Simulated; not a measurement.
# Settings and their price: random alloy of the polar orthorhombic (Pca2_1) HfO2 with Si on Hf sites line, x = 0.125 (96 atoms)

The cell holds 96 atoms: 28 Hf, 64 O and 4 Si. Cell: a = 10.448 Å, b = 10.012 Å, c = 10.071 Å, α = 90.0°, β = 90.0°, γ = 90.0°. It derives from HfO2 (polar orthorhombic (Pca2_1) HfO2 with Si on Hf sites) and SiO2, repeated 2×2×2. Polar orthorhombic (Pca2_1) HfO2 with Si on Hf sites: 96 atoms, 4 of 32 Hf sites given to Si at random, cell and internal coordinates interpolated linearly between the end members (Vegard's rule); not relaxed, displaced by a Gaussian of 0.02 Å. Lattice constants are starting values near those of PBE.

Geometry: as in the input.

Reference run: Kohn-Sham DFT, PBE, PAW (set soft_2), plane waves, cutoff 420 eV, Γ point, fixed occupations.

| Quantity | Value |
| --- | --- |
| r.m.s. force component | 0.8408 eV/Å |
| pressure | 4.049 GPa |
| gap (highest filled to lowest empty level) | 2.114 eV |
| SCF cycles | 10 |
| time | 31 s on 4 threads of AMD EPYC 7B13 (Zen 3), shared host |

**Question.** The same geometry is run again with each of these changes. How far do the results move, and how long does each run take?
- functional HSE06
- functional r2SCAN (500 eV)
- functional LDA
- functional PBEsol
- hamiltonian.hubbard.double_counting = "fll", hamiltonian.hubbard.sites = [{"species": "Hf", "l": "d", "u_eff": 6.0}], scf.occupations.method = "gaussian" and scf.occupations.width = 0.005

Differences are against the plane-wave reference (Kohn-Sham DFT, PBE, PAW (set soft_2), plane waves), whose r.m.s. force component is 0.841 eV/Å. Times are for 4 threads of AMD EPYC 7B13 (Zen 3), shared host. The reference's time includes grids, which some other runs skip.

| run | Δ force, r.m.s. (meV/Å) | share of r.m.s. force (%) | Δ pressure (GPa) | Δ gap (eV) | cycles | time | host memory (GiB) |
| --- | --- | --- | --- | --- | --- | --- | --- |
| reference | - | - | - | - | 10 | 31 s | 2.1 |
| functional HSE06 | 96.3 | 11.5 | -6.48 | 1.47 | 23 | 9.4 min | 5.4 |
| functional r2SCAN (500 eV) | 49.0 | 5.83 | -6.02 | 0.537 | 10 | 49 s | 3.7 |
| functional LDA | 90.9 | 10.8 | -13.9 | -0.0867 | 10 | 29 s | 2.0 |
| functional PBEsol | 48.1 | 5.73 | -7.61 | -0.0282 | 10 | 28 s | 2.1 |
| hamiltonian.hubbard.double_counting = "fll", hamiltonian.hubbard.sites = [{"species": "Hf", "l": "d", "u_eff": 6.0}], scf.occupations.method = "gaussian" and scf.occupations.width = 0.005 | 168 | 20.0 | 8.16 | 0.104 | 14 | 40 s | 2.2 |

Among the changes of functional, dispersion, potentials or spin set against this reference that can be judged, functional HSE06 moves the forces most, by 96 meV/Å r.m.s. (11 %). Left aside here: hamiltonian.hubbard.double_counting = "fll", hamiltonian.hubbard.sites = [{"species": "Hf", "l": "d", "u_eff": 6.0}], scf.occupations.method = "gaussian" and scf.occupations.width = 0.005 (168 meV/Å). The gap changes by +1.47 eV with HSE06. 

[Hosts, paths, dates, database ids (printed as entryN), source tags and the programs' standing remarks are cut or masked in the printed files.]
